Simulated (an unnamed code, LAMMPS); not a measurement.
# Liquid (Cs,Li)Cl at 1400 K (68 atoms): cost and accuracy of settings, part 4 of 4

One fixed geometry of liquid (Cs,Li)Cl at 1400 K (68 atoms) is solved on a ladder of settings. A setting counts as converged where the r.m.s. difference of forces stays under 1 % of the r.m.s. force.

unnamed code; Kohn-Sham DFT, PBE, PAW (set soft_2), plane waves.

The cell: 22 Cs, 12 Li and 34 Cl. The network of bonds at the start is that of the classical potential that made the cell. The ion parameters were fitted for water, not for melts. Only the Γ point is sampled, in a cell whose shortest periodic width is 15 Å. No spin–orbit coupling is included.

So far. Step 9 (Cutoff 500 eV): Forces differ from the reference by 0.02 meV/Å r.m.s., 0.0036 % of their size, well within a tolerance of 1 %; the energy by -0.059 meV/atom. Step 10 (A repeat): Forces differ from the reference by 0 meV/Å r.m.s., 1.0e-4 % of their size.

### Step 12. What the reference run shows (continued)

Valence density in the ac plane at fractional y = 0.854, with atoms of Cs and Li and Cl within 0.2 Å of it. It is the smooth field of the valence electrons, not physical close to the nuclei.

Ten steps, logarithmic in the rise over the least value, from '0' (0.0 e/Å³) to '9' (5.0 e/Å³), each cell a mean:
```
10011233211000001111223321000000012345432
10012333221000012333211000000000012345432
00001222110000123444321000000000011223321
00000000000000123343321000000122211111100
00000000000000011222333321001233332100000
00000000000000000124566653211234332100000
00000000000011221135664665311122221111100
10000000001235654335666664210136631233332
21000000001367777533455542211259962456664
31000000001367777531112222344435522467775
21000000001235654310000124566542112356654
22332100000011221100000124566642100122322
56665320000000000000000012344321000000113
66566531000000000000000000111100000000124
66666531000000000000000000000000000011124
45554310000000000000000000000000001245543
32221000000000000111100000000000013577775
31000000000000001233221000000000013576676
21000111000000012344321000000000012466664
10011222110000011233332211000000000123332
46411222210000000123455553200000000000111
89721111100000000024666665310000000000002
34200010000000000024665565310000000011111
10001111100000000013466654210000001233321
```
Columns run along a (14.5 Å), rows up along c (14.5 Å). Atoms in or near the plane, at fractional coordinates: Cs at (0.54, 0.71), Cs at (0.55, 0.07), Li at (0.77, 0.64), Li at (0.03, 0.10), Cl at (0.92, 0.27), Cl at (0.35, 0.62).

Mean Löwdin charges: Cl -0.73, Cs +0.85, Li +0.72 e (they miss 0.57 % of the electrons, so they add up to more than the cell's charge). The largest share in the top eV of filled states is Cl p (97 % of the projected weight), and in the lowest eV of empty states Cs s (65 % of the projected weight).

### Step 13. Local order

Bonds and neighbours are counted at the geometry of the runs.

Density 2.29 g/cm³, 44.90 Å³ an atom.

Pair distribution functions g(r), in bins of 0.2 Å:

| r (Å) | total | Cl-Cl | Cl-Cs | Cl-Li | Cs-Cs | Cs-Li | Li-Li |
| --- | --- | --- | --- | --- | --- | --- | --- |
| 2.10 | 0.11 | 0.00 | 0.00 | 0.63 | 0.00 | 0.00 | 0.00 |
| 2.30 | 1.27 | 0.00 | 0.00 | 7.17 | 0.00 | 0.00 | 0.00 |
| 2.50 | 1.00 | 0.00 | 0.00 | 5.65 | 0.00 | 0.00 | 0.00 |
| 2.70 | 0.50 | 0.00 | 0.21 | 2.47 | 0.00 | 0.00 | 0.00 |
| 2.90 | 0.99 | 0.00 | 2.14 | 1.73 | 0.00 | 0.00 | 0.00 |
| 3.10 | 1.38 | 0.00 | 4.08 | 0.33 | 0.00 | 0.00 | 0.00 |
| 3.30 | 1.01 | 0.00 | 2.54 | 0.81 | 0.00 | 0.00 | 1.57 |
| 3.50 | 1.07 | 0.18 | 2.13 | 0.71 | 0.43 | 1.47 | 0.00 |
| 3.70 | 1.11 | 1.37 | 1.66 | 0.23 | 0.00 | 1.34 | 1.25 |
| 3.90 | 1.10 | 2.34 | 0.75 | 0.19 | 0.00 | 1.52 | 2.31 |
| 4.10 | 1.03 | 1.24 | 0.87 | 0.17 | 1.20 | 2.18 | 0.99 |
| 4.30 | 1.25 | 1.59 | 0.96 | 0.81 | 0.53 | 2.71 | 0.94 |
| 4.50 | 0.83 | 1.24 | 0.32 | 0.29 | 1.23 | 1.36 | 2.47 |
| 4.70 | 0.88 | 1.06 | 0.29 | 0.67 | 1.58 | 1.85 | 0.76 |
| 4.90 | 1.10 | 1.69 | 0.61 | 0.37 | 2.50 | 0.95 | 1.38 |
| 5.10 | 0.77 | 1.14 | 0.56 | 0.68 | 0.58 | 1.06 | 0.00 |
| 5.30 | 1.11 | 0.89 | 0.80 | 1.58 | 1.60 | 1.65 | 0.00 |
| 5.50 | 0.90 | 0.76 | 0.90 | 0.77 | 1.32 | 1.06 | 0.56 |
| 5.70 | 1.08 | 1.29 | 0.90 | 1.64 | 0.93 | 0.56 | 0.54 |
| 5.90 | 1.06 | 0.73 | 1.04 | 1.19 | 1.88 | 0.79 | 1.46 |
| 6.10 | 0.95 | 1.19 | 0.87 | 0.80 | 1.32 | 0.62 | 0.46 |
| 6.30 | 1.12 | 0.95 | 1.27 | 1.11 | 1.13 | 1.27 | 0.41 |
| 6.50 | 1.03 | 0.85 | 1.31 | 0.91 | 1.30 | 0.76 | 0.40 |
| 6.70 | 1.03 | 0.84 | 1.16 | 1.53 | 0.67 | 0.62 | 1.12 |
| 6.90 | 0.91 | 0.75 | 1.16 | 1.01 | 0.74 | 0.87 | 0.00 |
| 7.10 | 0.99 | 1.08 | 1.00 | 1.01 | 0.49 | 0.81 | 2.33 |

Local excerpt of 15 atoms (numbers count through the whole input) about Cs10, which bears the longest force; x, y, z are measured from there.

| atom | x | y | z | distance (Å) | Löwdin charge (e) | Fx | Fy | Fz (eV/Å) |
| --- | --- | --- | --- | --- | --- | --- | --- | --- |
| Cs10 | 0.00 | 0.00 | 0.00 | 0.00 | 0.84 | -0.74 | 1.36 | 1.32 |
| Cl41 | 0.24 | -2.34 | -1.54 | 2.81 | -0.72 | -0.12 | -1.72 | 0.15 |
| Cl36 | 0.83 | 1.35 | -2.56 | 3.01 | -0.73 | -0.49 | 0.34 | -0.87 |
| Cl62 | 1.35 | -1.78 | 2.24 | 3.17 | -0.76 | 0.40 | 0.17 | 0.08 |
| Cl52 | -3.16 | 2.23 | -1.11 | 4.02 | -0.71 | 0.09 | 0.05 | -0.23 |
| Cl48 | -2.90 | 0.57 | 2.80 | 4.07 | -0.72 | -0.14 | 0.38 | -0.45 |
| Li28 | -3.44 | 2.13 | 1.15 | 4.20 | 0.77 | 0.45 | -0.13 | 0.22 |
| Li31 | -0.94 | 3.19 | -2.70 | 4.29 | 0.73 | 0.33 | -0.74 | 0.64 |
| Cl65 | 0.80 | 4.26 | 0.63 | 4.38 | -0.76 | 0.03 | -0.10 | -0.21 |
| Cs18 | -0.23 | -0.55 | 4.54 | 4.58 | 0.86 | -0.20 | 0.21 | 0.50 |
| Li29 | -1.31 | -4.01 | -1.84 | 4.60 | 0.68 | -0.63 | -0.01 | 0.00 |
| Cs14 | 0.62 | -4.57 | 1.13 | 4.74 | 0.85 | -0.30 | -0.46 | -0.41 |
| Cs5 | 1.55 | -1.83 | -4.10 | 4.75 | 0.86 | 0.61 | 0.81 | -0.06 |
| Cs1 | 4.43 | -1.38 | 1.06 | 4.76 | 0.86 | 0.19 | -0.24 | 0.28 |
| Cl56 | -3.41 | -3.38 | -0.47 | 4.83 | -0.70 | 0.04 | -0.01 | -0.04 |

### Step 14. Results

- free energy per atom: -2412.1975 eV/atom
- pressure: 1.033 GPa
- r.m.s. force component: 0.566 eV/Å
- gap (highest filled to lowest empty level): 3.127 eV
- wall time of the 8 DFT runs: 4.3 min

In words: Tightening the reference moves its forces by 0.0036 % with a cutoff of 500 eV, within the tolerance. No finished run tests a denser k-mesh on its own, so convergence there is open. Of the other numerical variants, support functions low (0.079 %) stays within 1 % of the reference. Among the changes of functional, dispersion, potentials or spin set against this reference that can be judged, r2SCAN+rVV10 (500 eV) moves the forces most, by 42 meV/Å r.m.s. (7.4 %). Left aside here: spin polarised (0.009 meV/Å). At 68 atoms the run with support functions low takes roughly 5.2 times the time of plane waves (whose run also made extra analyses, so the like-for-like ratio is larger), in 15 SCF cycles against 7. Differences between support functions and plane waves include what basis error the plane-wave run still has.

In the run with charge +1 (smearing 0.025 eV, spin polarised): the moment of 0.87 μB falls short of a whole electron because smearing spreads the odd electron over both spins. In the reference run: the highest filled and lowest empty levels differ by 3.13 eV (at Γ alone); a semilocal functional tends to put such gaps too low. In a disordered cell it changes from sample to sample and from frame to frame.

What to keep in mind: In the spin-polarised runs the search for a state of lower energy was switched off. The force components of 0.57 eV/Å r.m.s. hold both thermal displacement and the mismatch between the potential that made the cell and DFT. The pressure of a single frame lacks the kinetic term. Charged cells carry a uniform neutralising background, with no correction for images.

Measured cost of this study's runs, whether or not they are used above (Cs11Li6Cl17, 68 atoms), on shared hosts:

| program | run | level | charge | k-mesh | cutoff | hardware | wall time |
| --- | --- | --- | --- | --- | --- | --- | --- |
| unnamed code | SCF and DOS | PBE | 0 | 1×1×1 | 420 eV | 8 threads of Intel Xeon Platinum 8559C (Emerald Rapids) | 9.5 s |
| unnamed code | SCF and DOS | PBE | 0 | 1×1×1 | 1034 eV | 8 threads of Intel Xeon Platinum 8559C (Emerald Rapids) | 36 s |
| unnamed code | SCF and DOS | PBE, low-accuracy support functions | 0 | 1×1×1 | 420 eV | 8 threads of Intel Xeon Platinum 8559C (Emerald Rapids) | 50 s |
| unnamed code | SCF and DOS | r2SCAN+rVV10 | 0 | 1×1×1 | 500 eV | 8 threads of Intel Xeon Platinum 8559C (Emerald Rapids) | 96 s |
| unnamed code | SCF and DOS | PBE, spin-polarised | +1 | 1×1×1 | 420 eV | 8 threads of Intel Xeon Platinum 8559C (Emerald Rapids) | 31 s |
| unnamed code | SCF and DOS | PBE, spin-polarised | 0 | 1×1×1 | 420 eV | 8 threads of Intel Xeon Platinum 8559C (Emerald Rapids) | 13 s |
| unnamed code | SCF and DOS | PBE | 0 | 1×1×1 | 500 eV | 8 threads of Intel Xeon Platinum 8559C (Emerald Rapids) | 11 s |
| unnamed code | SCF and DOS (altered settings) | PBE | 0 | 1×1×1 | 420 eV | 8 threads of Intel Xeon Platinum 8559C (Emerald Rapids) | 8.5 s |

[Logs are printed without paths, hosts, clocks, repeated set-up lines and the standing remarks that a program may print on its own settings, such as how far it seeks lower states.]

[Hosts, paths, dates, database ids (printed as entryN), source tags and the programs' standing remarks are cut or masked in the printed files.]
